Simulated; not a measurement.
# Squeezing and shearing amorphous Si0.9Ge0.1 (71 atoms), part 2 of 4

How stiff is amorphous Si0.9Ge0.1 (71 atoms), and how do its levels respond to strain?

Kohn-Sham DFT, PBE, PAW (set soft_2), plane waves.

The cell: 64 Si and 7 Ge. The quench rate of 100 K/ps far exceeds what a furnace or splat quench reaches. The starting topology of bonds comes from the classical model. The Brillouin zone is sampled at Γ only.

So far. Step 2 (Single point at the start): The r.m.s. force at the start is 0.46 eV/Å.

## (3) Cell and atoms relaxed

The cell is relaxed with the atoms, since the starting lattice needn't suit this functional.

Contents of input.yaml:

```yaml
crystal:
  lattice:
    - [11.4616, 0.0, 0.0]
    - [0.0, 11.4616, 0.0]
    - [0.0, 0.0, 11.4616]
  atoms:
    [... the 71 atom lines of step 2 ...]
kpoints:
  mp_grid: { grid: [1, 1, 1] }
hamiltonian:
  xc: pbe
scf:
  occupations: { method: gaussian, width: 0.025 }
output:
  forces: true
relax:
  f_tol: 0.05
  max_steps: 150
  cell: {}
```

Command:

```sh
> dft run input.yaml --threads 4 --pin off --max-ram 8192MiB --backend cpu --events-out ev --progress --plain --runs-dir out
```

Numbers of over 12 decimals in the logs are rounded to 6 here.

The log of the run:

```text
[...]
Crystal: 71 atoms, lattice volume = 1505.691 Å³
Basis set: ecut = 420 eV, 29423 PW (Γ), exchange–correlation on 160×160×160 points (8 copies of the dense FFT grid, shifted against one another)
Bands: 248, of which v1, the nominal top of the filled ones, is band 177 counted from 1 (176 counted from 0)
Symmetry: 1 space group operations
[...]
k-points: 1
[...]
SCF iter   1: F=—  HF=-70727.900466 eV  |F-HF|=—  |Δ(HF+E_count)|=         —  Δρ=4.95e-3  dr2=1.17e0  ethr=1.77e-3  ⟨swp⟩=6.0  Hψ=1089  notcnv=0  defer=28
[...]
SCF iter  10: F=—  HF=-70727.709344 eV  |F-HF|=—  |Δ(HF+E_count)|=   3.62e-8  Δρ=1.57e-6  dr2=1.05e-7  ethr=2.82e-11  ⟨swp⟩=4.0  Hψ=735  notcnv=0
SCF iter  11: F=-70727.709344 eV  HF=-70727.709344 eV  |F-HF|=2.06e-8  |Δ(HF+E_count)|=   6.75e-9  Δρ=7.76e-7  dr2=2.79e-8  ethr=2.82e-11  ⟨swp⟩=4.0  Hψ=603  notcnv=0
SCF 1 converged in 11 iterations: F = -70727.709344 eV  dr2 = 2.79e-8
[...]
relax step   1: F+E_penalty+E_count = -70727.70934436 eV  Δ(F+E_penalty+E_count) = +0.000e0 eV  max|allowed force component| = 1.636e0 eV/Å  Δτ_max = 0.0000 Å  P = -1.484 GPa  Ω = 1505.691 Å³  (11 SCF iters, dr2 threshold 1.00e-7 eV, accepted)
[... from here on, the SCF cycles and remarks between the steps are left out ...]
relax step   2: F+E_penalty+E_count = -70730.80817928 eV  Δ(F+E_penalty+E_count) = -3.099e0 eV  max|allowed force component| = 8.202e-1 eV/Å  Δτ_max = 0.1982 Å  P = -0.263 GPa  Ω = 1477.295 Å³  energy of the carried Pulay correction = +3.517e-3 eV  (10 SCF iters, dr2 threshold 7.10e-6 eV, accepted)
relax step   3: F+E_penalty+E_count = -70731.89007921 eV  Δ(F+E_penalty+E_count) = -1.082e0 eV  max|allowed force component| = 5.628e-1 eV/Å  Δτ_max = 0.2000 Å  P = -0.138 GPa  Ω = 1478.070 Å³  energy of the carried Pulay correction = +3.420e-3 eV  (10 SCF iters, dr2 threshold 7.10e-6 eV, accepted)
relax step   4: F+E_penalty+E_count = -70732.70100662 eV  Δ(F+E_penalty+E_count) = -8.109e-1 eV  max|allowed force component| = 5.577e-1 eV/Å  Δτ_max = 0.1957 Å  P = +0.059 GPa  Ω = 1476.274 Å³  energy of the carried Pulay correction = +3.645e-3 eV  (7 SCF iters, dr2 threshold 7.10e-6 eV, accepted)
relax step   5: F+E_penalty+E_count = -70733.30181078 eV  Δ(F+E_penalty+E_count) = -6.008e-1 eV  max|allowed force component| = 5.576e-1 eV/Å  Δτ_max = 0.2000 Å  P = +0.044 GPa  Ω = 1477.300 Å³  energy of the carried Pulay correction = +3.517e-3 eV  (9 SCF iters, dr2 threshold 7.10e-6 eV, accepted)
relax step   6: F+E_penalty+E_count = -70733.76758084 eV  Δ(F+E_penalty+E_count) = -4.658e-1 eV  max|allowed force component| = 6.007e-1 eV/Å  Δτ_max = 0.1944 Å  P = +0.001 GPa  Ω = 1476.107 Å³  energy of the carried Pulay correction = +3.666e-3 eV  (7 SCF iters, dr2 threshold 7.10e-6 eV, accepted)
relax step   7: F+E_penalty+E_count = -70734.08771415 eV  Δ(F+E_penalty+E_count) = -3.201e-1 eV  max|allowed force component| = 5.156e-1 eV/Å  Δτ_max = 0.1910 Å  P = +0.002 GPa  Ω = 1475.180 Å³  energy of the carried Pulay correction = +3.782e-3 eV  (7 SCF iters, dr2 threshold 7.10e-6 eV, accepted)
relax step   8: F+E_penalty+E_count = -70734.27926879 eV  Δ(F+E_penalty+E_count) = -1.916e-1 eV  max|allowed force component| = 5.984e-1 eV/Å  Δτ_max = 0.1928 Å  P = +0.046 GPa  Ω = 1474.954 Å³  energy of the carried Pulay correction = +3.810e-3 eV  (7 SCF iters, dr2 threshold 7.10e-6 eV, accepted)
relax step   9: F+E_penalty+E_count = -70734.41450443 eV  Δ(F+E_penalty+E_count) = -1.352e-1 eV  max|allowed force component| = 5.362e-1 eV/Å  Δτ_max = 0.2000 Å  P = +0.026 GPa  Ω = 1475.305 Å³  energy of the carried Pulay correction = +3.766e-3 eV  (8 SCF iters, dr2 threshold 7.10e-6 eV, accepted)
relax step  10: F+E_penalty+E_count = -70734.53843393 eV  Δ(F+E_penalty+E_count) = -1.239e-1 eV  max|allowed force component| = 2.608e-1 eV/Å  Δτ_max = 0.0942 Å  P = -0.003 GPa  Ω = 1474.365 Å³  energy of the carried Pulay correction = +3.884e-3 eV  (7 SCF iters, dr2 threshold 7.10e-6 eV, accepted)
relax step  11: F+E_penalty+E_count = -70734.69345415 eV  Δ(F+E_penalty+E_count) = -1.550e-1 eV  max|allowed force component| = 2.494e-1 eV/Å  Δτ_max = 0.1511 Å  P = -0.038 GPa  Ω = 1471.078 Å³  energy of the carried Pulay correction = +4.296e-3 eV  (7 SCF iters, dr2 threshold 4.25e-6 eV, accepted)
relax step  12: F+E_penalty+E_count = -70734.81038467 eV  Δ(F+E_penalty+E_count) = -1.169e-1 eV  max|allowed force component| = 3.777e-1 eV/Å  Δτ_max = 0.1938 Å  P = -0.041 GPa  Ω = 1466.597 Å³  energy of the carried Pulay correction = +4.860e-3 eV  (7 SCF iters, dr2 threshold 3.89e-6 eV, accepted)
relax step  13: F+E_penalty+E_count = -70734.92000734 eV  Δ(F+E_penalty+E_count) = -1.096e-1 eV  max|allowed force component| = 3.090e-1 eV/Å  Δτ_max = 0.1954 Å  P = +0.033 GPa  Ω = 1463.829 Å³  energy of the carried Pulay correction = +5.209e-3 eV  (7 SCF iters, dr2 threshold 7.10e-6 eV, accepted)
relax step  14: F+E_penalty+E_count = -70735.05988768 eV  Δ(F+E_penalty+E_count) = -1.399e-1 eV  max|allowed force component| = 1.995e-1 eV/Å  Δτ_max = 0.1966 Å  P = +0.016 GPa  Ω = 1465.649 Å³  energy of the carried Pulay correction = +4.979e-3 eV  (7 SCF iters, dr2 threshold 5.97e-6 eV, accepted)
relax step  15: F+E_penalty+E_count = -70735.24682036 eV  Δ(F+E_penalty+E_count) = -1.869e-1 eV  max|allowed force component| = 2.964e-1 eV/Å  Δτ_max = 0.1956 Å  P = -0.002 GPa  Ω = 1469.019 Å³  energy of the carried Pulay correction = +4.555e-3 eV  (7 SCF iters, dr2 threshold 2.49e-6 eV, accepted)
relax step  16: F+E_penalty+E_count = -70735.51960585 eV  Δ(F+E_penalty+E_count) = -2.728e-1 eV  max|allowed force component| = 4.143e-1 eV/Å  Δτ_max = 0.1966 Å  P = -0.050 GPa  Ω = 1473.400 Å³  energy of the carried Pulay correction = +4.005e-3 eV  (7 SCF iters, dr2 threshold 5.49e-6 eV, accepted)
relax step  17: F+E_penalty+E_count = -70735.73042985 eV  Δ(F+E_penalty+E_count) = -2.108e-1 eV  max|allowed force component| = 3.318e-1 eV/Å  Δτ_max = 0.1944 Å  P = -0.009 GPa  Ω = 1474.050 Å³  energy of the carried Pulay correction = +3.923e-3 eV  (7 SCF iters, dr2 threshold 7.10e-6 eV, accepted)
relax step  18: F+E_penalty+E_count = -70735.87896968 eV  Δ(F+E_penalty+E_count) = -1.485e-1 eV  max|allowed force component| = 4.775e-1 eV/Å  Δτ_max = 0.1972 Å  P = -0.076 GPa  Ω = 1476.884 Å³  energy of the carried Pulay correction = +3.569e-3 eV  (7 SCF iters, dr2 threshold 6.88e-6 eV, accepted)
relax step  19: F+E_penalty+E_count = -70735.89210956 eV  Δ(F+E_penalty+E_count) = -1.314e-2 eV  max|allowed force component| = 6.908e-1 eV/Å  Δτ_max = 0.1922 Å  P = -0.068 GPa  Ω = 1477.358 Å³  energy of the carried Pulay correction = +3.509e-3 eV  (7 SCF iters, dr2 threshold 7.10e-6 eV, accepted)
relax step  20: F+E_penalty+E_count = -70735.94388044 eV  Δ(F+E_penalty+E_count) = -5.177e-2 eV  max|allowed force component| = 4.944e-1 eV/Å  Δτ_max = 0.1542 Å  P = +0.109 GPa  Ω = 1473.295 Å³  energy of the carried Pulay correction = +4.018e-3 eV  (6 SCF iters, dr2 threshold 7.10e-6 eV, accepted)
relax step  21: F+E_penalty+E_count = -70735.88409297 eV  Δ(F+E_penalty+E_count) = +5.979e-2 eV  max|allowed force component| = 3.266e-1 eV/Å  Δτ_max = 0.2000 Å  P = +0.074 GPa  Ω = 1477.649 Å³  energy of the carried Pulay correction = +3.473e-3 eV  (7 SCF iters, dr2 threshold 7.10e-6 eV, rejected (line search))
relax step  22: F+E_penalty+E_count = -70736.02814803 eV  Δ(F+E_penalty+E_count) = -8.427e-2 eV  max|allowed force component| = 9.205e-2 eV/Å  Δτ_max = 0.0968 Å  P = +0.019 GPa  Ω = 1474.933 Å³  energy of the carried Pulay correction = +3.813e-3 eV  (12 SCF iters, accepted)
relax step  23: F+E_penalty+E_count = -70736.03784663 eV  Δ(F+E_penalty+E_count) = -9.699e-3 eV  max|allowed force component| = 7.654e-2 eV/Å  Δτ_max = 0.0579 Å  P = +0.001 GPa  Ω = 1475.456 Å³  energy of the carried Pulay correction = +3.747e-3 eV  (7 SCF iters, dr2 threshold 5.30e-7 eV, accepted)
relax step  24: F+E_penalty+E_count = -70736.04441107 eV  Δ(F+E_penalty+E_count) = -6.564e-3 eV  max|allowed force component| = 4.188e-2 eV/Å  Δτ_max = 0.0171 Å  P = -0.000 GPa  Ω = 1475.376 Å³  energy of the carried Pulay correction = +3.757e-3 eV  (6 SCF iters, dr2 threshold 3.66e-7 eV, accepted)
relax step  25: F+E_penalty+E_count = -70736.04847876 eV  Δ(F+E_penalty+E_count) = -4.068e-3 eV  max|allowed force component| = 4.198e-2 eV/Å  Δτ_max = 0.0000 Å  P = +0.005 GPa  Ω = 1475.376 Å³  stress off target by 4.01e-2 GPa  SCF on the basis re-selected at this cell (its energy is not comparable with the rows above)  (8 SCF iters)
basis re-selected at this cell: Δ(F+E_penalty+E_count) = -4.068e-3 eV, ΔP = +0.005 GPa vs the last step (what re-selecting the basis moved, of the pressure what is left beyond the Pulay correction that the steps carried, after the strain that the cell walked since its last selection, [...]
SCF converged after 8 iterations
Free energy (F): -70736.048479 eV
[...]
Internal energy: -70736.048479 eV  (E = F + TS)
E sigma→0 (E₀):  -70736.048479 eV
Fermi energy:    6.367796 eV
[...]
Σ components = -70736.048479   (vs F -70736.048479, Δ=0.00e0)
--- Forces (eV/Å), atoms counted from 1 ---
  atom   1  Si    -0.01175506     0.00302531     0.02773493
  atom   2  Si    -0.00160616     0.02558305    -0.00419590
  atom   3  Si     0.00396636     0.00078535    -0.00589064
  atom   4  Si     0.00509875     0.00893033    -0.00067119
[...]
atom  71  Ge    -0.01328379    -0.00508386     0.00368201
  max |Σ_I F_I| component: 4.04e-6 eV/Å
--- Stress (GPa, compression-positive) ---
       -0.020403       0.005356      -0.010768
        0.005356       0.016574      -0.020769
       -0.010768      -0.020769       0.017779
  P = ⅓ Tr σ = 0.0046 GPa (0.046 kbar)
--- Relaxed structure (24 steps of the walk, 23 accepted, 1 SCFs on fresh bases) ---
  F+E_penalty+E_count = -70736.04847876 eV   max|allowed force component| = 4.198e-2 eV/Å   (the final SCF, on the basis selected at the relaxed cell)
  cell:  # Å, volume = 1475.3762 Å³
    - [10.658186, 0.00788228, -0.096279]
    - [0.00788228, 11.841639, -0.023919]
    - [-0.096279, -0.023919, 11.690738]
  atoms:
    - { symbol: Si, position: [0.033628, 0.639025, 0.864568] }
    - { symbol: Si, position: [0.469948, 0.675560, 0.431862] }
    - { symbol: Si, position: [0.027053, 0.344237, 0.234560] }
    - { symbol: Si, position: [0.568519, 0.545210, 0.948384] }
[...]
- { symbol: Ge, position: [0.706688, 0.913513, 0.337276] }
```

It took 3.9 min on 4 threads of Arm Neoverse V1, shared host; peak memory 1.5 GiB; 15 min of CPU time.

The relaxation converged after 24 steps, with a largest force component of 0.042 eV/Å.

## (4) Single point at the relaxed geometry

The electronic structure is read at the final geometry, in a run of its own.

Contents of input.yaml:

```yaml
crystal:
  lattice:
    - [10.65819, 0.00788, -0.09628]
    - [0.00788, 11.84164, -0.02392]
    - [-0.09628, -0.02392, 11.69074]
  atoms:
    - { symbol: Si, position: [0.03363, 0.63903, 0.86457] }
    - { symbol: Si, position: [0.46995, 0.67556, 0.43186] }
    - { symbol: Si, position: [0.02705, 0.34424, 0.23456] }
    - { symbol: Si, position: [0.56852, 0.54521, 0.94838] }
    - { symbol: Si, position: [0.75706, 0.5321, 0.54929] }
    - { symbol: Si, position: [0.49224, 0.79002, 0.11024] }
    [... 59 atom lines left out ...]
    - { symbol: Ge, position: [0.25325, 0.66164, 0.92924] }
    - { symbol: Ge, position: [0.0858, 0.82662, 0.98726] }
    - { symbol: Ge, position: [0.391, 0.93159, 0.83029] }
    - { symbol: Ge, position: [0.90909, 0.1683, 0.24012] }
    - { symbol: Ge, position: [0.36593, 0.40887, 0.19574] }
    - { symbol: Ge, position: [0.70669, 0.91351, 0.33728] }
kpoints:
  mp_grid: { grid: [1, 1, 1] }
hamiltonian:
  xc: pbe
scf:
  occupations: { method: gaussian, width: 0.025 }
output:
  forces: true
  stress: true
  populations: intrinsic
  dos:
    method: { smearing: { sigma: 0.08 } }
    de: 0.1
    projected: { site_lists: { Ge: [Ge], Si: [Si] } }
  eigenvalues: true
  write_density: true
  write_potential: true
  volumetric_format: npy
  elf: true
```

The log of the run:

```text
[...]
Crystal: 71 atoms, lattice volume = 1475.377 Å³
Basis set: ecut = 420 eV, 28835 PW (Γ), exchange–correlation on 144×160×160 points (8 copies of the dense FFT grid, shifted against one another)
Bands: 248, of which v1, the nominal top of the filled ones, is band 177 counted from 1 (176 counted from 0)
Symmetry: 1 space group operations
[...]
k-points: 1
[...]
SCF iter   1: F=—  HF=-70736.184070 eV  |F-HF|=—  |Δ(HF+E_count)|=         —  Δρ=4.22e-3  dr2=7.32e-1  ethr=1.77e-3  ⟨swp⟩=7.0  Hψ=1087  notcnv=0  defer=28
[...]
SCF iter  11: F=-70736.048484 eV  HF=-70736.048484 eV  |F-HF|=1.48e-9  |Δ(HF+E_count)|=   7.97e-8  Δρ=6.96e-7  dr2=2.01e-8  ethr=2.82e-11  ⟨swp⟩=20.0  Hψ=2132  notcnv=0
SCF 1 converged in 11 iterations: F = -70736.048484 eV  dr2 = 2.01e-8
[...]
SCF converged after 11 iterations
Free energy (F): -70736.048484 eV
[...]
Internal energy: -70736.048484 eV  (E = F + TS)
E sigma→0 (E₀):  -70736.048484 eV
Fermi energy:    6.367773 eV
[...]
--- Forces (eV/Å), atoms counted from 1 ---
  atom   1  Si    -0.01210888     0.00232689     0.02748518
  atom   2  Si    -0.00217534     0.02572140    -0.00381809
  atom   3  Si     0.00400745     0.00039298    -0.00635804
  atom   4  Si     0.00505208     0.00875009    -0.00025359
  atom   5  Si     0.00558881     0.00576399     0.00482389
  atom   6  Si     0.00309754    -0.00766121    -0.01414082
  atom   7  Si    -0.00650824    -0.01299803    -0.00049842
  atom   8  Si     0.00565441    -0.00115064    -0.00785503
  atom   9  Si    -0.00198930     0.00599351     0.00110914
  atom  10  Si    -0.01240174    -0.00989027    -0.02392357
  atom  11  Si    -0.00719615     0.00954690     0.00024786
  atom  12  Si     0.00571425    -0.00713708     0.00622780
  atom  13  Si    -0.00159457    -0.00399890     0.00818103
  atom  14  Si     0.01163946     0.00485583     0.00545828
[...]
atom  70  Ge     0.02332260     0.00258261    -0.00442664
  atom  71  Ge    -0.01377368    -0.00445673     0.00325083
  max |Σ_I F_I| component: 2.61e-5 eV/Å
--- Stress (GPa, compression-positive) ---
       -0.021355       0.005400      -0.011117
        0.005400       0.017186      -0.020632
       -0.011117      -0.020632       0.017717
  P = ⅓ Tr σ = 0.0045 GPa (0.045 kbar)
--- Band table (eV) ---
[...]
--- intrinsic populations: 71 sites ---
  site symbol       q [e]
     0     Si      3.9439
     1     Si      4.0044
     2     Si      3.9520
[...]
70     Ge     14.0804
  spilling = 0.000000 (of n_electrons = 354.000000)
```

The job ended after 16 s (4 threads; peak memory 1.4 GiB; 61 s of CPU time).

The run gave:

* free energy: -70736.0485 eV
* free energy per atom: -996.2824 eV/atom
* SCF cycles: 11
* pressure: 0.004516 GPa
* r.m.s. force component: 0.01146 eV/Å
* longest force: 0.0562 eV/Å
* Fermi energy: 6.368 eV
* gap (highest filled to lowest empty level): 0.3985 eV

[end of part 2 of 4]

[Logs are printed without paths, hosts, clocks, repeated set-up lines and the standing remarks that a program may print on its own settings, such as how far it seeks lower states.]

[Hosts, paths, dates, database ids (printed as entryN), source tags and the programs' standing remarks are cut or masked in the printed files.]
